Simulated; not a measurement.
## What SiSn2 (model cell, started as cuprite) distorts into

Aim: this structure of SiSn2 (model cell, started as cuprite) is to be tested for unstable modes, and one is followed downhill.

Calculated with an electronic-structure code; DFT PBEsol, scalar-relativistic, plane waves, PAW.

The structure was built from a prototype and need not be the compound's stable phase.

## Step 1: The structure

The structure is cubic, space group Pn-3m (No. 224). The conventional cell has a = 5.767 Å, b = 5.767 Å, c = 5.767 Å, α = 90.00°, β = 90.00°, γ = 90.00°. Nearest to Si lie 4 Sn at 2.50 Å. Nearest to Sn lie 2 Si at 2.50 Å. Farther neighbours are not listed.

## Step 2: Response at finite wavevector

The cell comes from relaxations at this level that are not shown. Stability and thermal properties need the whole zone. Linear response on a 2×2×2 q mesh gives force constants as far as a supercell of that size would.

Contents of input.yaml:

```yaml
crystal:
  lattice:
    - [5.7670116997, 0.0, 0.0]
    - [0.0, 5.7670116997, 0.0]
    - [0.0, 0.0, 5.7670116997]
  atoms:
    - { symbol: Si, position: [0.0, 0.0, 0.0] }
    - { symbol: Si, position: [0.5, 0.5, 0.5] }
    - { symbol: Sn, position: [0.25, 0.25, 0.25] }
    - { symbol: Sn, position: [0.75, 0.75, 0.25] }
    - { symbol: Sn, position: [0.75, 0.25, 0.75] }
    - { symbol: Sn, position: [0.25, 0.75, 0.75] }
kpoints:
  mp_grid: { grid: [6, 6, 6] }
hamiltonian:
  xc: pbesol
scf:
  occupations: { method: methfessel_paxton, width: 0.2 }
output:
  eigenvalues: true
phonons:
  method: dfpt
  qmesh: [2, 2, 2]
  temperatures: { t_max: 1000, t_step: 50 }
  qpath:
    path:
      - [[0.0, 0.0, 0.0], [0.0, 0.5, 0.0], [0.5, 0.5, 0.0], [0.0, 0.0, 0.0], [0.5, 0.5, 0.5], [0.0, 0.5, 0.0]]
      - [[0.5, 0.5, 0.5], [0.5, 0.5, 0.0]]
    npoints: 10
```

Launch:

```
$ dft run input.yaml --threads 8 --pin off --max-ram 14336MiB --backend cpu --events-out ev --progress --plain --runs-dir out
```

Numbers of over 12 decimals in the logs are rounded to 6 here.

The log of the run:

```text
Warning: phonons: the dynamical matrix that this run interpolates holds no multipole term above the dipole-dipole one, and a site of this crystal is no centre of inversion, so its interpolated transverse optical and acoustic branches and sound speeds can stay off near Gamma, and the density of states and the thermodynamics with them. What a run solves at a wave vector of phonons.qpoints, Gamma apart, where the deck admits one, is free of this, and under fd what a larger phonons.supercell samples
Engine: dft, aarch64-unknown-linux-gnu
Pseudopotentials: kind: paw
Pseudopotential: Si, paw, valence charge 4, recommended cutoff 420 eV (normal), Si.paw
Pseudopotential: Sn, paw, valence charge 14, recommended cutoff 420 eV (normal), Sn.paw
Functional definition: PBEsol
  exchange = pbesol_x
  correlation = pbesol_c
Crystal: 6 atoms, lattice volume = 191.802 Å³
Basis set: ecut = 420 eV, 3743 PW (Γ), exchange–correlation on 80×80×80 points (8 copies of the dense FFT grid, shifted against one another)
Bands: 39, of which v1, the nominal top of the filled ones, is band 32 counted from 1 (31 counted from 0)
Symmetry: 48 space group operations
k-points: 20 of 216
Non-local potential: Si, projectors of the file, l = 0: 2, l = 1: 2, l = 2: 2
Non-local potential: Sn, projectors of the file, l = 0: 2, l = 1: 2, l = 2: 2, l = 3: 2
PAW form: soft (Blöchl's): semilocal exchange-correlation on the pseudo side does not see the compensation charge
PAW frozen core: Si, regenerated for the run's functional, and the local potential with it (the file was generated under x = pbe(κ = 0.804, μ = 0.219515), c = pbe(β = 0.066725))
PAW frozen core: Sn, regenerated for the run's functional, and the local potential with it (the file was generated under x = pbe(κ = 0.804, μ = 0.219515), c = pbe(β = 0.066725))
PAW one-centre angular grid: Si, 110 points (default); XC on 64 Gauss nodes
PAW one-centre angular grid: Sn, 590 points (default); XC on 64 Gauss nodes
Initial density: superposition of atomic densities (neutral atoms: chi_scale 0, normalization atom), corrected by the library's trained network
Initial wavefunctions: pseudopotential atomic-orbital guess
Functional: x = pbesol(κ = 0.804, μ = 0.123457), c = pbesol(β = 0.046)
SCF iter   1: F=—  HF=-25037.250331 eV  |F-HF|=—  |Δ(HF+E_count)|=         —  Δρ=4.24e-3  dr2=7.78e-2  ethr=1.77e-3  ⟨swp⟩=9.2  Hψ=3576  notcnv=0
preconditioner: auto → Kerker (q_TF=auto, 2.272 Å⁻¹)  [metal: Δε(μ)=0.023 eV  Ē_g=6.416 eV  σ=0.200 eV  W_gap=0.09  n_scr=32 (ndim 8)  ℏωp=13.1 eV  f_vac=0.000  D(μ)=3.87/eV (n_scr^D=26)]
SCF iter   2: F=—  HF=-25037.238193 eV  |F-HF|=—  |Δ(HF+E_count)|=   1.21e-2  S|Δr|=    0.00e0  Δρ=2.36e-3  dr2=2.68e-2  ethr=1.22e-4  ⟨swp⟩=1.9  Hψ=1041  notcnv=0
SCF iter   3: F=—  HF=-25037.232497 eV  |F-HF|=—  |Δ(HF+E_count)|=   5.70e-3  S|Δr|=    0.00e0  Δρ=5.29e-4  dr2=1.12e-3  ethr=4.18e-5  ⟨swp⟩=2.0  Hψ=978  notcnv=0
SCF iter   4: F=—  HF=-25037.232527 eV  |F-HF|=—  |Δ(HF+E_count)|=   2.98e-5  S|Δr|=    0.00e0  Δρ=1.46e-4  dr2=6.42e-5  ethr=1.75e-6  ⟨swp⟩=2.0  Hψ=998  notcnv=0  defer=1
SCF iter   5: F=—  HF=-25037.232523 eV  |F-HF|=—  |Δ(HF+E_count)|=   3.60e-6  S|Δr|=    0.00e0  Δρ=1.83e-5  dr2=9.45e-7  ethr=1.00e-7  ⟨swp⟩=2.0  Hψ=1015  notcnv=0  defer=1
SCF iter   6: F=—  HF=-25037.232524 eV  |F-HF|=—  |Δ(HF+E_count)|=   1.34e-6  S|Δr|=    0.00e0  Δρ=6.35e-6  dr2=1.47e-7  ethr=1.48e-9  ⟨swp⟩=2.0  Hψ=1415  notcnv=0  defer=1
SCF iter   7: F=—  HF=-25037.232524 eV  |F-HF|=—  |Δ(HF+E_count)|=   5.17e-8  S|Δr|=    0.00e0  Δρ=2.04e-6  dr2=8.05e-9  ethr=2.29e-10  ⟨swp⟩=2.0  Hψ=1407  notcnv=0  defer=1
SCF iter   8: F=—  HF=-25037.232524 eV  |F-HF|=—  |Δ(HF+E_count)|=   1.79e-9  S|Δr|=    0.00e0  Δρ=3.52e-7  dr2=4.49e-10  ethr=1.26e-11  ⟨swp⟩=2.0  Hψ=1413  notcnv=0  defer=1
SCF iter   9: F=—  HF=-25037.232524 eV  |F-HF|=—  |Δ(HF+E_count)|=  2.18e-11  S|Δr|=    0.00e0  Δρ=1.06e-7  dr2=3.98e-11  ethr=1.00e-12  ⟨swp⟩=1.8  Hψ=870  notcnv=0  defer=1
SCF iter  10: F=-25037.232524 eV  HF=-25037.232524 eV  |F-HF|=7.28e-12  |Δ(HF+E_count)|=  1.82e-11  S|Δr|=    0.00e0  Δρ=2.83e-8  dr2=2.48e-12  ethr=1.00e-12  ⟨swp⟩=11.1  Hψ=4015  notcnv=0
SCF 1 converged in 10 iterations: F = -25037.232524 eV  dr2 = 2.48e-12
  greatest PAW one-centre occupation: 0.992 electrons in one spin orbital (limit 2), on the Sn atom at site 3 (counted from 0), in its partial waves of l = 2
Initial density: read from a saved state, or passed on in memory by an earlier SCF of this step, an earlier step, the calling program or the single point that the run made first
iter 1 solved again at ethr=3.54e-7 eV; its pass at ethr=3.10e-3 eV (dr2=2.26e-4 eV) is discarded
SCF iter   1: F=—  HF=-25037.232526 eV  |F-HF|=—  |Δ(HF+E_count)|=         —  Δρ=5.38e-7  dr2=1.05e-9  ethr=3.54e-7  ⟨swp⟩=3.9  Hψ=5816  notcnv=0
eigensolver tolerance schedule: the retry pair's looser diagonalisation over-reported the residual by 216239.35 of it (diagonalisation noise at an unbounded share of the residual, at the tolerance the schedule requests for it); recorded, not acted on — ethr = c·dr2/N_el stays at c = 1.0e-1
preconditioner: auto → Kerker (q_TF=auto, 2.272 Å⁻¹)  [metal: Δε(μ)=0.009 eV  Ē_g=6.418 eV  σ=0.200 eV  W_gap=0.04  n_scr=32 (ndim 8)  ℏωp=13.1 eV  f_vac=0.000  D(μ)=3.77/eV (n_scr^D=18)]
SCF iter   2: F=—  HF=-25037.232524 eV  |F-HF|=—  |Δ(HF+E_count)|=   2.08e-6  S|Δr|=    0.00e0  Δρ=2.46e-7  dr2=2.29e-10  ethr=1.64e-12  ⟨swp⟩=4.5  Hψ=2323  notcnv=0
SCF iter   3: F=—  HF=-25037.232524 eV  |F-HF|=—  |Δ(HF+E_count)|=  3.64e-11  S|Δr|=    0.00e0  Δρ=1.70e-7  dr2=1.07e-10  ethr=1.00e-12  ⟨swp⟩=1.0  Hψ=780  notcnv=0
SCF iter   4: F=—  HF=-25037.232524 eV  |F-HF|=—  |Δ(HF+E_count)|=  2.18e-11  S|Δr|=    0.00e0  Δρ=8.76e-8  dr2=2.84e-11  ethr=1.00e-12  ⟨swp⟩=1.0  Hψ=780  notcnv=0
SCF iter   5: F=-25037.232524 eV  HF=-25037.232524 eV  |F-HF|=3.64e-12  |Δ(HF+E_count)|=  7.28e-12  S|Δr|=    0.00e0  Δρ=1.69e-8  dr2=7.22e-13  ethr=1.00e-12  ⟨swp⟩=5.3  Hψ=2350  notcnv=0
SCF 2 converged in 5 iterations: F = -25037.232524 eV  dr2 = 7.22e-13
phonons: the bands overlap, so this run is a metal and interpolates without the dipole-dipole term. If the crystal is really an insulator or semiconductor, its LO-TO splitting is missing
NSCF: frozen V_eff on 20 k-points
NSCF: frozen V_eff on 68 k-points
DFPT response loops at q = (0, 0, 0) (fractional): preconditioner auto → Kerker (q_TF=auto, 2.272 Å⁻¹) (partly filled bands, converged f_vac=0.000); β = 1.00, the filter's whole step (`scf.mixing.beta` (0.50) is not read by the response loops under this deck's `scf.mixing.preconditioner`; to damp them name `kerker` or `kerker_dos`, under which they read `scf.mixing.beta`, and type it under 1.00, their step now; both keys bind the ground state too); Broyden in place of MSR1
NSCF: frozen V_eff on 224 k-points
DFPT response loops at q = (0, 0, -0.5) (fractional): mixed as the last ones told, above
NSCF: frozen V_eff on 224 k-points
DFPT response loops at q = (0, -0.5, -0.5) (fractional): mixed as the last ones told, above
NSCF: frozen V_eff on 136 k-points
DFPT response loops at q = (-0.5, -0.5, -0.5) (fractional): mixed as the last ones told, above
SCF converged after 10 iterations
Stability not checked: this state was not tested for a lower state beside it, because cold or Methfessel-Paxton smearing, or corrected tetrahedra, fill the levels in a way that the test cannot read (fill_not_monotonic; see scf.lower_state_search)
Free energy (F): -25037.232524 eV
Harris-Foulkes:  -25037.232524 eV  (|F-HF|=7.28e-12)
Internal energy: -25037.222000 eV  (E = F + TS)
E sigma→0 (E₀):  -25037.229893 eV
Entropy (-TS):   -0.010524 eV (-1.754 meV/atom)
Fermi energy:    6.436395 eV
--- Per-component energies (eV) ---
  E_band       = -562.341685
  E_kinetic    = 823.171367
  E_local      = -4693.666407  (includes V_loc(G=0)·N_el)
  E_nonlocal   = -69.280171
  E_hartree    = 2637.101082
  E_xc         = -1622.290394
  E_vxc        = -475.635976  (∫ρ·V_xc dr)
  E_paw        = -17256.216225  (= ΣΔE_a)
  E_vpaw       = -1421.132630  (= ΣTr[D̂ρ^β])
  E_aug_tail   = 0.000013  (compensation charges beyond the density's cutoff)
  E_ewald      = -4857.243744
  E_core_change = 1.202480  (= ΣΔE_core)
  E_smearing   = -0.010524  (= −TS)
  E_closure    = 0.000000  (closes the sum)
  Σ components = -25037.232524   (vs F -25037.232524, Δ=0.00e0)
--- Band table (eV; the first three rows and the last of 20) ---
  k-point 0: bands = [... 28 lower, 4.1347, 4.1347, 4.1412, 7.5352, 7.5352, 7.5352, 7.8708, 7.8708, ... 3 higher]
  k-point 1: bands = [... 28 lower, 4.2635, 4.4436, 5.0200, 6.9783, 6.9783, 7.0077, 7.9312, 8.2396, ... 3 higher]
  k-point 2: bands = [... 28 lower, 4.6460, 5.2467, 6.0929, 6.1694, 6.7195, 6.7195, 7.5173, 7.6522, ... 3 higher]
  k-point 19: bands = [... 28 lower, 5.8798, 6.0990, 6.0990, 6.0990, 8.3797, 8.3797, 8.4744, 8.4744, ... 3 higher]
--- Phonons (Γ-DFPT): 2 representative perturbations + reference (Σ response iterations 6) ---
  ASR residual: 1.845e-5 → 0.000e0 eV/Å²; symmetrization residual: 2.684e-6 eV/Å²
  ASR residual per site (eV/Å²): 3.37e-6 3.37e-6 1.85e-5 1.85e-5 1.85e-5 1.85e-5
  Γ frequencies (cm⁻¹): -88.44 -88.44 -88.44 -87.08 -87.08 -87.08 -83.16 -83.16 0.00 0.00 0.00 193.16 269.23 269.23 269.23 354.87 354.87 354.87
--- Phonons (arbitrary-q DFPT): 4 irreducible q on the 2×2×2 mesh ---
  q = [0.0000, 0.0000, 0.0000] (star 1, of the zone-centre solve; hermiticity 6.66e-7, symmetrization 4.42e-12): -88.44 -88.44 -88.44 -87.08 -87.08 -87.08 -83.16 -83.16 -0.00 0.00 0.00 193.16 269.23 269.23 269.23 354.87 354.87 354.87
  q = [0.0000, 0.0000, -0.5000] (star 3, 4 solved perturbations in 284 linear systems a pass and spin channel, the states on 112 of 216 k-point pairs; hermiticity 8.74e-7, symmetrization 3.59e-10): -85.76 -85.76 -77.61 -77.61 -77.26 -77.26 -62.03 -62.03 -32.26 -32.26 114.60 114.60 261.47 261.47 324.79 324.79 362.79 362.79
  q = [0.0000, -0.5000, -0.5000] (star 3, 4 solved perturbations in 284 linear systems a pass and spin channel, the states on 112 of 216 k-point pairs; hermiticity 7.83e-7, symmetrization 2.26e-10): -91.89 -91.89 -83.05 -83.05 -65.11 -65.11 -58.53 -58.53 -30.26 -30.26 108.57 108.57 250.72 250.72 320.46 320.46 359.68 359.68
  q = [-0.5000, -0.5000, -0.5000] (star 1, 2 solved perturbations in 108 linear systems a pass and spin channel, the states on 68 of 216 k-point pairs; hermiticity 7.03e-7, symmetrization 1.90e-10): -107.71 -107.71 -107.71 -65.68 -65.68 -65.68 -54.27 -54.27 -29.64 -29.64 -29.64 192.35 277.78 277.78 277.78 353.01 353.01 353.01
  sum rule: each row above includes the acoustic sum rule's correction from the zone centre's row sums; it moved no ω² by more than (0.24 cm⁻¹)²
  mesh force constants: q→R imaginary residual 2.73e-17; ASR residual 1.845e-5 → 0.000e0 eV/Å²; symmetrization residual 7.994e-15 eV/Å²
  interpolated dispersion: 62 rows × 18 modes
  density of states and harmonic sums: on the 12×12×12 q-mesh, interpolated from the force constants of a 2×2×2 supercell (no non-analytic term)
  largest difference from the sums on the solved wave vectors: F 6.57e-2 eV, S 8.62e-5 and C_V 2.16e-5 eV/K
  zero-point energy: 0.130230 eV/cell   skipped modes (ω ≤ 0): 844, of them read as no rigid motion or as one in doubt: 841 (1.001e1 modes/cell left out, lowest -107.71 cm⁻¹)   left out of the sums: 5.56e-1 of the cell's modes: C_V's classical limit lies that fraction below 3 k_B per atom; for a crystal, a wire or a layer, F and S can be off by more, and a phonons.interpolated_qmesh denser along its periods is the remedy for the sampling
```

Wall time 1.9 min (8 threads of Arm Neoverse V2, shared host); peak memory 2.5 GiB; 14 min of CPU time.

Numbers from this step:

* volume per atom: 31.97 Å³
* gap on the k-mesh: 0 eV
* sum-rule residual before enforcement: 1.85e-5 eV/Å²
* lowest frequency on the path: -107.7 cm⁻¹
* point group: m-3m
* highest frequency on the path or at a solved wavevector: 363.1 cm⁻¹
* highest optical mode at the zone centre (no LO-TO term): 354.9 cm⁻¹
* lowest optical zone-centre mode: -88.44 cm⁻¹
* lowest mode on the q mesh (acoustic modes at Γ apart): -107.7 cm⁻¹

Frequencies (cm⁻¹) solved at each irreducible wavevector; negative means imaginary. Frequencies by wavevector, by row:

| q in reciprocal lattice units | star | mode 1 | mode 2 | mode 3 | mode 4 | mode 16 | mode 17 | mode 18 |
| --- | --- | --- | --- | --- | --- | --- | --- | --- |
| 0 0 0 | 1 | -88.4 | -88.4 | -88.4 | -87.1 | 354.9 | 354.9 | 354.9 |
| 0 0 -0.5 | 3 | -85.8 | -85.8 | -77.6 | -77.6 | 324.8 | 362.8 | 362.8 |
| 0 -0.5 -0.5 | 3 | -91.9 | -91.9 | -83 | -83 | 320.5 | 359.7 | 359.7 |
| -0.5 -0.5 -0.5 | 1 | -107.7 | -107.7 | -107.7 | -65.7 | 353 | 353 | 353 |

Interpolated from a 2×2×2 q mesh. Phonon branches along the path, in cm⁻¹:

| point | branch 1 | branch 2 | branch 3 | branch 4 | branch 15 | branch 16 | branch 17 | branch 18 |
| --- | --- | --- | --- | --- | --- | --- | --- | --- |
| Γ | -88 | -88 | -88 | -87 | 269 | 355 | 355 | 355 |
| halfway | -88 | -84 | -83 | -83 | 292 | 347 | 359 | 359 |
| X | -86 | -86 | -78 | -78 | 325 | 325 | 363 | 363 |
| halfway | -89 | -89 | -83 | -83 | 322 | 322 | 362 | 362 |
| M | -92 | -92 | -83 | -83 | 320 | 320 | 360 | 360 |
| halfway | -88 | -87 | -86 | -84 | 299 | 342 | 359 | 361 |
| Γ | -88 | -88 | -88 | -87 | 269 | 355 | 355 | 355 |
| halfway | -96 | -96 | -80 | -77 | 291 | 348 | 358 | 358 |
| R | -108 | -108 | -108 | -66 | 278 | 353 | 353 | 353 |
| halfway | -100 | -97 | -84 | -77 | 297 | 342 | 356 | 360 |
| X | -86 | -86 | -78 | -78 | 325 | 325 | 363 | 363 |
| jump to R | -108 | -108 | -108 | -66 | 278 | 353 | 353 | 353 |
| halfway | -102 | -102 | -93 | -72 | 293 | 344 | 357 | 357 |
| M | -92 | -92 | -83 | -83 | 320 | 320 | 360 | 360 |

Symmetry leaves 4 wavevectors to solve. The lowest mode among them, the acoustic zeros apart, lies at q = (-0.5, -0.5, -0.5) and is imaginary, 107.7i cm⁻¹, so the energy falls along it.

## Step 3: The mode frozen in, largest atomic shift 0 Å

The mode followed lies at q = (0, -0.5, -0.5) with frequency 91.9i cm⁻¹ and is 2-fold degenerate, one of the unstable modes though not the softest. At small amplitude the distorted cell has space group no. 49 by a symmetry search on the positions. The undistorted cell that holds it gives the zero of energy on the same k mesh.

System of this step: SiSn2 (model cell, started as cuprite). Symmetry: Pn-3m, No. 224, cubic system. The conventional cell has a = 5.767 Å, b = 5.767 Å, c = 5.767 Å, α = 90.00°, β = 90.00°, γ = 90.00°. Si has 4 Sn at 2.50 Å nearest. Nearest to Sn lie 2 Si at 2.50 Å. Farther neighbours are not listed.

Contents of input.yaml:

```yaml
crystal:
  lattice:
    - [-5.7670116997, 0.0, 0.0]
    - [0.0, -5.7670116997, -5.7670116997]
    - [0.0, -5.7670116997, 5.7670116997]
  atoms:
    - { symbol: Si, position: [0.0, 0.0, 0.0] }
    - { symbol: Si, position: [0.0, 0.5, 0.5] }
    - { symbol: Si, position: [0.5, 0.0, 0.5] }
    - { symbol: Si, position: [0.5, 0.5, 0.0] }
    - { symbol: Sn, position: [0.75, 0.25, 0.5] }
    - { symbol: Sn, position: [0.75, 0.75, 0.0] }
    - { symbol: Sn, position: [0.25, 0.0, 0.25] }
    - { symbol: Sn, position: [0.25, 0.5, 0.75] }
    - { symbol: Sn, position: [0.25, 0.0, 0.75] }
    - { symbol: Sn, position: [0.25, 0.5, 0.25] }
    - { symbol: Sn, position: [0.75, 0.75, 0.5] }
    - { symbol: Sn, position: [0.75, 0.25, 0.0] }
kpoints:
  mp_grid: { grid: [6, 6, 6] }
hamiltonian:
  xc: pbesol
scf:
  occupations: { method: methfessel_paxton, width: 0.2 }
output:
  forces: true
  stress: true
  eigenvalues: true
```

The log of the run:

```text
[...]
Crystal: 12 atoms, lattice volume = 383.603 Å³
Basis set: ecut = 420 eV, 7467 PW (Γ), exchange–correlation on 80×120×120 points (8 copies of the dense FFT grid, shifted against one another)
Bands: 77, of which v1, the nominal top of the filled ones, is band 64 counted from 1 (63 counted from 0)
Symmetry: 32 space group operations
[...]
k-points: 40 of 216
[...]
k-point 0: bands = [... 60 lower, 4.7461, 4.8916, 4.8916, 7.5309, 7.5382, 7.5382, 7.7272, 7.7272, ... 9 higher]
  k-point 1: bands = [... 60 lower, 4.9152, 4.9871, 5.1242, 6.9943, 7.0682, 7.1256, 7.5011, 7.6402, ... 9 higher]
  k-point 2: bands = [... 60 lower, 5.3020, 5.3353, 5.6768, 6.4441, 6.5195, 6.7869, 7.3050, 7.4026, ... 9 higher]
  k-point 39: bands = [... 60 lower, 4.8960, 4.8960, 4.8960, 4.8960, 7.7221, 7.7221, 7.7221, 7.7221, ... 9 higher]
[key lines of the parts left out:]
SCF converged after 7 iterations
Free energy (F): -50074.412491 eV
Fermi energy:    6.490912 eV
P = ⅓ Tr σ = 0.0330 GPa (0.330 kbar)
```

The job ended after 8.5 s (8 threads; peak memory 2 GiB).

This step gave:

```yaml
pressure: 0.03301 GPa
energy_from_the_undistorted_cell: 0 meV/atom
```

The run ends at a pressure of 0.03 GPa.

## Step 4: The mode frozen in, largest atomic shift 0.6 Å

The atoms are moved along the unstable eigenvector, the largest shift by 0.6 Å, with the cell fixed.

Contents of input.yaml:

```yaml
crystal:
  lattice:
    - [-5.7670116997, 0.0, 0.0]
    - [0.0, -5.7670116997, -5.7670116997]
    - [0.0, -5.7670116997, 5.7670116997]
  atoms:
    - { symbol: Si, position: [0.0, 0.0212473875, 0.0] }
    - { symbol: Si, position: [0.0, 0.4787526125, 0.5] }
    - { symbol: Si, position: [0.5, 0.0212473875, 0.5] }
    - { symbol: Si, position: [0.5, 0.4787526125, 0.0] }
    - { symbol: Sn, position: [0.75, 0.25, 0.5] }
    - { symbol: Sn, position: [0.75, 0.75, 0.0] }
    - { symbol: Sn, position: [0.25, -0.0735674021, 0.25] }
    - { symbol: Sn, position: [0.25, 0.5735674021, 0.75] }
    - { symbol: Sn, position: [0.25, -0.0735674021, 0.75] }
    - { symbol: Sn, position: [0.25, 0.5735674021, 0.25] }
    - { symbol: Sn, position: [0.75, 0.75, 0.5] }
    - { symbol: Sn, position: [0.75, 0.25, 0.0] }
kpoints:
  mp_grid: { grid: [6, 6, 6] }
hamiltonian:
  xc: pbesol
scf:
  occupations: { method: methfessel_paxton, width: 0.2 }
output:
  forces: true
  stress: true
  eigenvalues: true
```

The log of the run:

```text
[...]
Crystal: 12 atoms, lattice volume = 383.603 Å³
Basis set: ecut = 420 eV, 7467 PW (Γ), exchange–correlation on 80×120×120 points (8 copies of the dense FFT grid, shifted against one another)
Bands: 77, of which v1, the nominal top of the filled ones, is band 64 counted from 1 (63 counted from 0)
Symmetry: 8 space group operations
[...]
k-points: 64 of 216
[...]
k-point 0: bands = [... 60 lower, 4.8157, 5.1473, 5.5595, 6.6392, 7.4281, 7.4994, 7.5936, 7.6401, ... 9 higher]
  k-point 1: bands = [... 60 lower, 5.0943, 5.3710, 5.7218, 6.4856, 6.9887, 7.0934, 7.5971, 7.6079, ... 9 higher]
  k-point 2: bands = [... 60 lower, 5.5230, 5.7626, 5.9065, 6.3734, 6.4000, 6.8595, 7.1323, 7.4302, ... 9 higher]
  k-point 63: bands = [... 60 lower, 5.0256, 5.0256, 5.1957, 5.1957, 7.1248, 7.1248, 8.2365, 8.2365, ... 9 higher]
[key lines of the parts left out:]
SCF converged after 7 iterations
Free energy (F): -50075.790727 eV
Fermi energy:    6.380505 eV
P = ⅓ Tr σ = -0.3196 GPa (-3.196 kbar)
```

Wall time 14 s (8 threads); peak memory 2.4 GiB.

Numbers from this step:

* pressure: -0.3196 GPa
* energy from the undistorted cell: -115.2 meV/atom

The energy, extrapolated to zero smearing, is -115.25 meV/atom against the undistorted cell.

The run ends at a pressure of -0.32 GPa, with forces up to 1.3 eV/Å.

[end of part 1 of 3]

[Logs are printed without paths, hosts, clocks, repeated set-up lines and the standing remarks that a program may print on its own settings, such as how far it seeks lower states.]

[Hosts, paths, dates, database ids (printed as entryN), source tags and the programs' standing remarks are cut or masked in the printed files.]
